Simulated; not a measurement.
## BeSi2 (built on the sites of a database entry of CaSi2): cost and accuracy of phonon frequencies

Which level is worth its cost for the vibrations of BeSi2 (built on the sites of a database entry of CaSi2)?

Method: DFT PBEsol, scalar-relativistic, plane waves, PAW, in the first sound run; inputs show where later runs differ.

The structure was built from a prototype and need not be the compound's stable phase.

### 1. Set-up

The structure is trigonal, space group P-3m1 (No. 164). The conventional cell has a = 3.097 Å, b = 3.097 Å, c = 4.183 Å, α = 90.00°, β = 90.00°, γ = 120.00°. Nearest to Be lie 6 Si at 2.45 Å. Nearest to Si lie 3 Si at 1.97 Å and 3 Be at 2.45 Å. Farther neighbours are not listed.

### 2. Coarse relaxation

A rough relaxation comes first, because large forces or stress need no tight tolerances yet.

input.yaml reads:

```yaml
crystal:
  lattice:
    - [3.09706, 0.0, 0.0]
    - [-1.54853, 2.68213, 0.0]
    - [0.0, 0.0, 4.18304]
  atoms:
    - { symbol: Be, position: [0.0, 0.0, 0.0] }
    - { symbol: Si, position: [0.3333333333, 0.6666666667, 0.4] }
    - { symbol: Si, position: [0.6666666667, 0.3333333333, 0.6] }
kpoints:
  mp_grid: { grid: [9, 9, 6] }
hamiltonian:
  xc: pbesol
scf:
  occupations: { method: gaussian, width: 0.1 }
output:
  forces: true
  stress: true
  eigenvalues: true
relax:
  adjacent_minimum: "off"
  f_tol: 0.05
  max_steps: 80
  cell: { stress_tol: 0.5 }
```

On the command line:

```bash
> dft run input.yaml --threads 8 --pin off --max-ram 14336MiB --backend cpu --events-out ev --progress --plain --runs-dir out
```

Numbers of over 12 decimals in the logs are rounded to 6 here.

What it wrote:

```text
The last accepted step is kept in <dir> (removed where the run ends without a failure and the disk answers)
Engine: dft, aarch64-unknown-linux-gnu
Pseudopotentials: kind: paw
Pseudopotential: Be, paw, valence charge 2, recommended cutoff 420 eV (normal), Be.paw
Pseudopotential: Si, paw, valence charge 4, recommended cutoff 420 eV (normal), Si.paw
Functional definition: PBEsol
  exchange = pbesol_x
[...]
cell:  # Å, volume = 39.1612 Å³
    - [2.990156, 0, 8.930175513931336e-17]
    - [-1.495078, 2.589551, -4.4650877569656675e-17]
    - [1.206153569690609e-16, 0, 5.057523]
  atoms:
    - { symbol: Be, position: [0, 0, -5.529386844581315e-19] }
    - { symbol: Si, position: [0.333333, 0.666667, 0.321039] }
    - { symbol: Si, position: [0.666667, 0.333333, 0.678961] }
[key lines of the parts left out:]
SCF converged after 4 iterations
Free energy (F): -1332.153346 eV
Fermi energy:    9.220530 eV
P = ⅓ Tr σ = 0.1404 GPa (1.404 kbar)
```

Wall time 6.1 s (8 threads of Arm Neoverse N1, shared host); peak memory 0.34 GiB; 37 s of CPU time.

Step by step:

```tsv
step	energy less that of the first step (eV)	largest force component (eV/Å)	pressure (GPa)	volume (Å³)
1	0.0000	8.4070	64.70	34.75
2	-2.5867	3.4071	20.54	38.63
3	-3.2540	1.0659	3.57	40.42
4	-3.3515	0.1931	-1.01	40.62
5	-3.3570	0.1612	-1.04	40.64
6	-3.3828	0.3182	0.58	40.19
7	-3.4431	0.3952	0.40	39.72
8	-3.4313	0.5777	0.18	38.52
9	-3.4756	0.0073	-0.15	39.28
10	-3.4752	0.0277	-0.16	39.13
11	-3.4761	0.0111	-0.05	39.16
12*	-3.4862	0.0135	0.14	39.16
```

Relaxation steps marked * repeat the geometry before them on a plane-wave basis chosen anew for their cell, so energy and pressure can jump there. Relaxation steps 8, 10 were tried and not accepted.

The run keeps the 12 symmetry operations that it works with, so distortions that break them were not tested.

```tsv
cell as run	before	after	change
a (Å)	3.097	2.990	-3.5 %
b (Å)	3.097	2.990	-3.5 %
c (Å)	4.183	5.058	+20.9 %
volume (Å³/atom)	11.58	13.05	+12.7 %
```

The atoms that moved most (Å, as changes of fractional coordinates times the final cell):

```tsv
atom	dx	dy	dz	length
Si2	0.000	0.000	-0.399	0.399
Si3	0.000	0.000	0.399	0.399
```

Final coordinates:

```cif
data_structure
_symmetry_space_group_name_H-M 'P 1'
_symmetry_Int_Tables_number 1
_cell_length_a 2.9902
_cell_length_b 2.9902
_cell_length_c 5.0575
_cell_angle_alpha 90.000
_cell_angle_beta 90.000
_cell_angle_gamma 120.000
_cell_volume 39.16
loop_
_atom_site_label
_atom_site_type_symbol
_atom_site_fract_x
_atom_site_fract_y
_atom_site_fract_z
_atom_site_occupancy
Be1 Be 0.00000 0.00000 0.00000 1
Si2 Si 0.33333 0.66667 0.32104 1
Si3 Si 0.66667 0.33333 0.67896 1
```

This step gave:

* pressure: 0.1404 GPa
* volume per atom: 13.05 Å³
* gap on the k-mesh: 0 eV

In this step the volume went from 11.58 to 13.05 Å³/atom.

### 3. Relaxation

The cell and atoms are relaxed, since residual forces and stress would shift the frequencies.

input.yaml reads:

```yaml
crystal:
  lattice:
    - [2.990155755, 0.0, 0.0]
    - [-1.4950778775, 2.5895508451, 0.0]
    - [0.0, 0.0, 5.0575234037]
  atoms:
    - { symbol: Be, position: [0.0, 0.0, 0.0] }
    - { symbol: Si, position: [0.3333333333, 0.6666666667, 0.3210392896] }
    - { symbol: Si, position: [0.6666666667, 0.3333333333, 0.6789607104] }
kpoints:
  mp_grid: { grid: [18, 18, 8] }
hamiltonian:
  xc: pbesol
scf:
  occupations: { method: gaussian, width: 0.1 }
output:
  forces: true
  stress: true
  eigenvalues: true
  write_density: true
  write_potential: true
  elf: true
  volumetric_format: npy
relax:
  adjacent_minimum: "off"
  f_tol: 0.005
  max_steps: 80
  cell: { stress_tol: 0.05 }
```

What it wrote:

```text
[...]
Crystal: 3 atoms, lattice volume = 39.161 Å³
Basis set: ecut = 420 eV, 749 PW (Γ), exchange–correlation on 40×40×72 points (8 copies of the dense FFT grid, shifted against one another)
Bands: 9, of which v1, the nominal top of the filled ones, is band 5 counted from 1 (4 counted from 0)
Symmetry: 12 space group operations
[...]
k-points: 266 of 2592
[...]
SCF iter   1: F=—  HF=-1332.126837 eV  |F-HF|=—  |Δ(HF+E_count)|=         —  Δρ=2.35e-3  dr2=5.01e-3  ethr=1.77e-3  ⟨swp⟩=5.1  Hψ=18582  notcnv=0
[...]
SCF iter   6: F=-1332.125833 eV  HF=-1332.125833 eV  |F-HF|=3.04e-8  |Δ(HF+E_count)|=   3.04e-8  Δρ=5.62e-6  dr2=3.64e-8  ethr=9.45e-10  ⟨swp⟩=6.7  Hψ=14079  notcnv=0
SCF 1 converged in 6 iterations: F = -1332.125833 eV  dr2 = 3.64e-8
[...]
relax step   1: F+E_penalty+E_count = -1332.12583276 eV  Δ(F+E_penalty+E_count) = +0.000e0 eV  max|allowed force component| = 1.612e-1 eV/Å  Δτ_max = 0.0000 Å  P = +0.204 GPa  Ω = 39.161 Å³  (6 SCF iters, dr2 threshold 1.00e-7 eV, accepted)
Crystal: 3 atoms, lattice volume = 38.837 Å³
[...]
SCF iter   5: F=-1332.136106 eV  HF=-1332.136106 eV  |F-HF|=2.07e-10  |Δ(HF+E_count)|=   8.52e-8  Δρ=2.67e-6  dr2=1.61e-9  ethr=3.00e-9  ⟨swp⟩=9.0  Hψ=17964  notcnv=0
SCF 2 converged in 5 iterations: F = -1332.136106 eV  dr2 = 1.61e-9
relax step   2: F+E_penalty+E_count = -1332.13610581 eV  Δ(F+E_penalty+E_count) = -1.027e-2 eV  max|allowed force component| = 1.031e-1 eV/Å  Δτ_max = 0.0033 Å  P = +0.144 GPa  Ω = 38.837 Å³  energy of the carried Pulay correction = +5.296e-5 eV  (5 SCF iters, dr2 threshold 3.00e-7 eV, accepted)
Crystal: 3 atoms, lattice volume = 38.831 Å³
Basis set: ecut = 420 eV, 737 PW (Γ), exchange–correlation on 40×40×72 points (8 copies of the dense FFT grid, shifted against one another)
[...]
SCF iter   5: F=-1332.137134 eV  HF=-1332.137134 eV  |F-HF|=6.71e-10  |Δ(HF+E_count)|=   3.41e-9  Δρ=2.13e-6  dr2=1.69e-9  ethr=5.81e-10  ⟨swp⟩=5.5  Hψ=12123  notcnv=0
SCF 3 converged in 5 iterations: F = -1332.137134 eV  dr2 = 1.69e-9
relax step   3: F+E_penalty+E_count = -1332.13713430 eV  Δ(F+E_penalty+E_count) = -1.028e-3 eV  max|allowed force component| = 7.413e-3 eV/Å  Δτ_max = 0.0067 Å  P = -0.165 GPa  Ω = 38.831 Å³  energy of the carried Pulay correction = +5.387e-5 eV  (5 SCF iters, dr2 threshold 3.00e-7 eV, accepted)
[...]
relax step   4: F+E_penalty+E_count = -1332.13718978 eV  Δ(F+E_penalty+E_count) = -5.548e-5 eV  max|allowed force component| = 1.104e-3 eV/Å  Δτ_max = 0.0003 Å  P = +0.009 GPa  Ω = 38.755 Å³  energy of the carried Pulay correction = +6.644e-5 eV  (4 SCF iters, dr2 threshold 6.83e-8 eV, accepted)
[...]
SCF iter   4: F=-1332.137169 eV  HF=-1332.137169 eV  |F-HF|=5.21e-11  |Δ(HF+E_count)|=   1.42e-9  Δρ=6.15e-7  dr2=1.43e-11  ethr=1.00e-12  ⟨swp⟩=5.0  Hψ=11085  notcnv=0
SCF 5 converged in 4 iterations: F = -1332.137169 eV  dr2 = 1.43e-11
relax step   5: F+E_penalty+E_count = -1332.13716876 eV  Δ(F+E_penalty+E_count) = +2.102e-5 eV  max|allowed force component| = 1.094e-3 eV/Å  Δτ_max = 0.0000 Å  P = +0.009 GPa  Ω = 38.755 Å³  stress off target by 4.46e-2 GPa  SCF on the basis re-selected at this cell (its energy is not comparable with the rows above)  (4 SCF iters)
basis re-selected at this cell: Δ(F+E_penalty+E_count) = +2.102e-5 eV, ΔP = -0.000 GPa vs the last step (what re-selecting the basis moved, of the pressure what is left beyond the Pulay correction that the steps carried, after the strain that the cell walked since its last selection, with what the two solves' SCF thresholds leave and, on support functions, any second-order correction that the steps lacked; it is no m [...]
SCF converged after 4 iterations
Free energy (F): -1332.137169 eV
[...]
Internal energy: -1332.132702 eV  (E = F + TS)
E sigma→0 (E₀):  -1332.134936 eV
Entropy (-TS):   -0.004466 eV (-1.489 meV/atom)
Fermi energy:    9.479697 eV
[...]
--- Forces (eV/Å), atoms counted from 1 ---
  atom   1  Be     0.00000000    -0.00000000     0.00000000
  atom   2  Si     0.00000000    -0.00000000     0.00109430
  atom   3  Si     0.00000000     0.00000000    -0.00109430
  max |Σ_I F_I| component: 6.94e-18 eV/Å
--- Stress (GPa, compression-positive) ---
       -0.008637       0.000000       0.000000
       -0.000000      -0.008637      -0.000000
        0.000000      -0.000000       0.044621
  P = ⅓ Tr σ = 0.0091 GPa (0.091 kbar)
--- Band table (eV; the first three rows and the last of 266) ---
[...]
--- Relaxed structure (4 steps of the walk, 4 accepted, 1 SCFs on fresh bases) ---
[...]
cell:  # Å, volume = 38.7548 Å³
    - [2.944843, 0.0, 0.0]
    - [-1.472422, 2.550309, 0]
    - [0.0, 0, 5.160244]
  atoms:
    - { symbol: Be, position: [0, 0, 0.0] }
    - { symbol: Si, position: [0.333333, 0.666667, 0.319122] }
    - { symbol: Si, position: [0.666667, 0.333333, 0.680878] }
```

Elapsed: 8.2 s, on 8 threads; peak memory 0.45 GiB; 59 s of CPU time.

Step by step:

```tsv
step	energy less that of the first step (eV)	largest force component (eV/Å)	pressure (GPa)	volume (Å³)
1	0.0000	0.1612	0.20	39.16
2	-0.0103	0.1031	0.14	38.84
3	-0.0113	0.0074	-0.17	38.83
4	-0.0114	0.0011	0.01	38.75
5*	-0.0113	0.0011	0.01	38.75
```

Relaxation steps marked * repeat the geometry before them on a plane-wave basis chosen anew for their cell, so energy and pressure can jump there.

Forces are held to the 12 operations that the run works with; a distortion that breaks them can't arise in this run.

```tsv
conventional cell, symmetrised	before	after	change
a (Å)	2.990	2.945	-1.5 %
b (Å)	2.990	2.945	-1.5 %
c (Å)	5.058	5.160	+2.0 %
volume (Å³/atom)	13.05	12.92	-1.0 %
```

The relaxed structure:

```xyz
3
Lattice="2.9448 0.0000 0.0000 -1.4724 2.5503 0.0000 0.0000 0.0000 5.1602" Properties=species:S:1:pos:R:3 pbc="T T T"
Be    0.0000    0.0000    0.0000
Si    0.0000    1.7002    1.6467
Si    1.4724    0.8501    3.5135
```

This step gave:

```yaml
pressure: 0.009116 GPa
volume_per_atom: 12.92 Å³
```

Electrostatic potential energy in the ac plane at fractional y = 0.000, with atoms of Be within 0.2 Å of it. With pseudopotentials it is smooth inside the atoms' cores, unlike the true potential.

Ten even steps from '_' (-28 eV) to '@' (11 eV):
```
______==##%%@@@@@@@@%%##==____
____--**%%@@@@@@@@@@@@%%**--__
====**%%%%@@@@@@@@@@@@%%%%**==
####%%%%@@@@@@@@@@@@@@@@%%%%##
@@@@@@@@@@%%%%%%%%%%%%@@@@@@@@
@@@@@@@@%%%%########%%%%@@@@@@
@@@@@@@@%%####****####%%@@@@@@
@@@@@@@@%%##**++++**##%%@@@@@@
@@@@@@@@%%##**++++**##%%@@@@@@
@@@@@@@@%%####****####%%@@@@@@
@@@@@@@@@@%%########%%@@@@@@@@
@@@@@@@@@@%%%%%%%%%%%%@@@@@@@@
@@@@@@@@@@@@%%%%%%%%@@@@@@@@@@
@@@@@@@@@@%%%%%%%%%%%%@@@@@@@@
@@@@@@@@@@%%########%%@@@@@@@@
@@@@@@@@%%####****####%%@@@@@@
@@@@@@@@%%##**++++**##%%@@@@@@
@@@@@@@@%%##**++++**##%%@@@@@@
@@@@@@@@%%####****####%%@@@@@@
@@@@@@@@%%%%########%%%%@@@@@@
@@@@@@@@@@%%%%%%%%%%%%@@@@@@@@
####%%%%@@@@@@@@@@@@@@@@%%%%##
====**%%%%@@@@@@@@@@@@%%%%**==
____--**%%@@@@@@@@@@@@%%**--__
______==##%%@@@@@@@@%%##==____
______--##%%@@@@@@@@%%##--____
```
Columns run along a (2.9 Å; values clipped at the 3rd and 97th percentile), rows up along c (5.2 Å). Atoms in or near the plane, at fractional coordinates: Be at (0.00, 0.00).

ELF in the ac plane at fractional y = 0.000, with atoms of Be within 0.2 Å of it. It is the smooth field of the valence electrons, not physical close to the nuclei.

Ten even steps from '0' (0.00) to '9' (0.74):
```
000255544555200
012566655666521
446788777788764
778898888889887
888999988999988
778899988999887
667788888888776
455678877887655
334578888887543
223567899876532
123468999986432
112468999986421
112468999986421
112468999986421
123468999986432
223567899876532
334578888887543
455678877887655
667788888888776
778899988999887
888999988999988
778898888889887
446788777788764
012566655666521
000255544555200
000144444444100
```
Columns run along a (2.9 Å), rows up along c (5.2 Å). Atoms in or near the plane, at fractional coordinates: Be at (0.00, 0.00).

Valence density in the ac plane at fractional y = 0.000, with atoms of Be within 0.2 Å of it. It is the smooth field of the valence electrons, not physical close to the nuclei.

Values in e/Å³, 24 rows by 15 columns, each cell a mean:
```
0.10 0.13 0.18 0.21 0.21 0.19 0.17 0.16 0.16 0.17 0.19 0.21 0.21 0.18 0.13
0.20 0.21 0.23 0.24 0.23 0.21 0.20 0.19 0.19 0.20 0.21 0.23 0.24 0.23 0.21
0.26 0.27 0.27 0.26 0.25 0.24 0.23 0.22 0.22 0.23 0.24 0.25 0.26 0.27 0.27
0.27 0.27 0.27 0.27 0.27 0.27 0.27 0.27 0.27 0.27 0.27 0.27 0.27 0.27 0.27
0.26 0.26 0.27 0.28 0.29 0.30 0.31 0.31 0.31 0.31 0.30 0.29 0.28 0.27 0.26
0.23 0.24 0.25 0.27 0.30 0.32 0.33 0.33 0.33 0.33 0.32 0.30 0.27 0.25 0.24
0.20 0.21 0.23 0.26 0.29 0.32 0.34 0.34 0.34 0.34 0.32 0.29 0.26 0.23 0.21
0.18 0.19 0.21 0.24 0.28 0.32 0.34 0.35 0.35 0.34 0.32 0.28 0.24 0.21 0.19
0.15 0.16 0.18 0.22 0.27 0.31 0.35 0.37 0.37 0.35 0.31 0.27 0.22 0.18 0.16
0.14 0.14 0.17 0.20 0.25 0.31 0.35 0.38 0.38 0.35 0.31 0.25 0.20 0.17 0.14
0.12 0.13 0.15 0.19 0.24 0.30 0.35 0.38 0.38 0.35 0.30 0.24 0.19 0.15 0.13
0.12 0.13 0.15 0.19 0.24 0.30 0.35 0.38 0.38 0.35 0.30 0.24 0.19 0.15 0.13
0.12 0.13 0.15 0.19 0.24 0.30 0.35 0.38 0.38 0.35 0.30 0.24 0.19 0.15 0.13
0.13 0.14 0.16 0.20 0.25 0.31 0.35 0.38 0.38 0.35 0.31 0.25 0.20 0.16 0.14
0.15 0.16 0.18 0.22 0.27 0.31 0.35 0.37 0.37 0.35 0.31 0.27 0.22 0.18 0.16
0.18 0.18 0.21 0.24 0.28 0.32 0.34 0.35 0.35 0.34 0.32 0.28 0.24 0.21 0.18
0.20 0.21 0.23 0.26 0.29 0.32 0.34 0.34 0.34 0.34 0.32 0.29 0.26 0.23 0.21
0.23 0.23 0.25 0.27 0.30 0.32 0.33 0.33 0.33 0.33 0.32 0.30 0.27 0.25 0.23
0.25 0.26 0.26 0.28 0.29 0.30 0.31 0.31 0.31 0.31 0.30 0.29 0.28 0.26 0.26
0.27 0.27 0.27 0.27 0.27 0.27 0.27 0.27 0.27 0.27 0.27 0.27 0.27 0.27 0.27
0.27 0.27 0.27 0.26 0.25 0.24 0.23 0.23 0.23 0.23 0.24 0.25 0.26 0.27 0.27
0.21 0.22 0.24 0.24 0.23 0.21 0.20 0.19 0.19 0.20 0.21 0.23 0.24 0.24 0.22
0.11 0.13 0.18 0.21 0.21 0.19 0.17 0.16 0.16 0.17 0.19 0.21 0.21 0.18 0.13
0.05 0.08 0.15 0.19 0.20 0.18 0.16 0.15 0.15 0.16 0.18 0.20 0.19 0.15 0.08
```
Columns run along a (2.9 Å), rows up along c (5.2 Å). Atoms in or near the plane, at fractional coordinates: Be at (0.00, 0.00).

In this step the volume went from 13.05 to 12.92 Å³/atom.

### 4. Relaxing to small forces for the phonons

Phonons need a cell at rest on their own settings, so the relaxation is repeated with tight tolerances on forces and stress, using the mesh and the filling of the phonon run that follows.

input.yaml reads:

```yaml
crystal:
  lattice:
    - [2.9448434891, 0.0, 0.0]
    - [-1.4724217446, 2.5503092718, 0.0]
    - [0.0, 0.0, 5.1602436716]
  atoms:
    - { symbol: Be, position: [0.0, 0.0, 0.0] }
    - { symbol: Si, position: [0.3333333333, 0.6666666667, 0.3191221118] }
    - { symbol: Si, position: [0.6666666667, 0.3333333333, 0.6808778882] }
kpoints:
  mp_grid: { grid: [18, 18, 8] }
hamiltonian:
  xc: pbesol
scf:
  occupations: { method: methfessel_paxton, width: 0.2 }
output:
  forces: true
  stress: true
  eigenvalues: true
relax:
  adjacent_minimum: "off"
  f_tol: 0.001
  max_steps: 60
  cell: { stress_tol: 0.01 }
```

What it wrote:

```text
[...]
Crystal: 3 atoms, lattice volume = 38.755 Å³
Basis set: ecut = 420 eV, 737 PW (Γ), exchange–correlation on 40×40×72 points (8 copies of the dense FFT grid, shifted against one another)
Bands: 9, of which v1, the nominal top of the filled ones, is band 5 counted from 1 (4 counted from 0)
Symmetry: 12 space group operations
[...]
k-points: 266 of 2592
[...]
--- Relaxed structure (6 steps of the walk, 5 accepted, 1 SCFs on fresh bases) ---
[...]
cell:  # Å, volume = 38.7238 Å³
    - [2.941279, 2.883258257356916e-11, 1.562922533872556e-19]
    - [-1.470640, 2.547223, -1.1721919004028798e-19]
    - [2.7387061975891916e-19, 0, 5.168626]
  atoms:
    - { symbol: Be, position: [0, 0, 0] }
    - { symbol: Si, position: [0.333333, 0.666667, 0.319123] }
    - { symbol: Si, position: [0.666667, 0.333333, 0.680877] }
[key lines of the parts left out:]
SCF converged after 5 iterations
Free energy (F): -1332.134306 eV
Fermi energy:    9.491316 eV
P = ⅓ Tr σ = -0.0008 GPa (-0.008 kbar)
```

The job ended after 10 s (8 threads; peak memory 0.45 GiB; 73 s of CPU time).

Step by step:

```tsv
step	energy less that of the first step (eV)	largest force component (eV/Å)	pressure (GPa)	volume (Å³)
1	0.0000	0.0015	0.01	38.75
2	0.0000	0.0010	0.00	38.75
3	0.0000	0.0053	0.02	38.72
4	0.0000	0.0093	-0.04	38.73
5	0.0000	0.0006	-0.02	38.73
6	0.0000	0.0001	0.00	38.72
7*	0.0000	0.0001	0.00	38.72
```

Relaxation steps marked * repeat the geometry before them on a plane-wave basis chosen anew for their cell, so energy and pressure can jump there. Relaxation step 4 was tried and not accepted.

Forces are held to the 12 operations that the run works with; a distortion that breaks them can't arise in this run.

```tsv
conventional cell, symmetrised	before	after	change
a (Å)	2.945	2.941	-0.1 %
b (Å)	2.945	2.941	-0.1 %
c (Å)	5.160	5.169	+0.2 %
volume (Å³/atom)	12.92	12.91	-0.1 %
```

The relaxed structure:

```
Be Si
1.0
     2.94128    0.00000    0.00000
    -1.47064    2.54722    0.00000
     0.00000    0.00000    5.16863
Be Si
1 2
Direct
  0.00000 0.00000 0.00000
  0.33333 0.66667 0.31912
  0.66667 0.33333 0.68088
```

Numbers from this step:

| Quantity | Value |
| --- | --- |
| pressure | -8.12e-4 GPa |
| volume per atom | 12.91 Å³ |

The largest force component left is 0.055 meV/Å and the pressure is -0.001 GPa, within the tolerances set. The cell now holds 12.91 Å³/atom.

(Part 1 of 4 ends here.)

[Logs are printed without paths, hosts, clocks, repeated set-up lines and the standing remarks that a program may print on its own settings, such as how far it seeks lower states.]

[Hosts, paths, dates, database ids (printed as entryN), source tags and the programs' standing remarks are cut or masked in the printed files.]
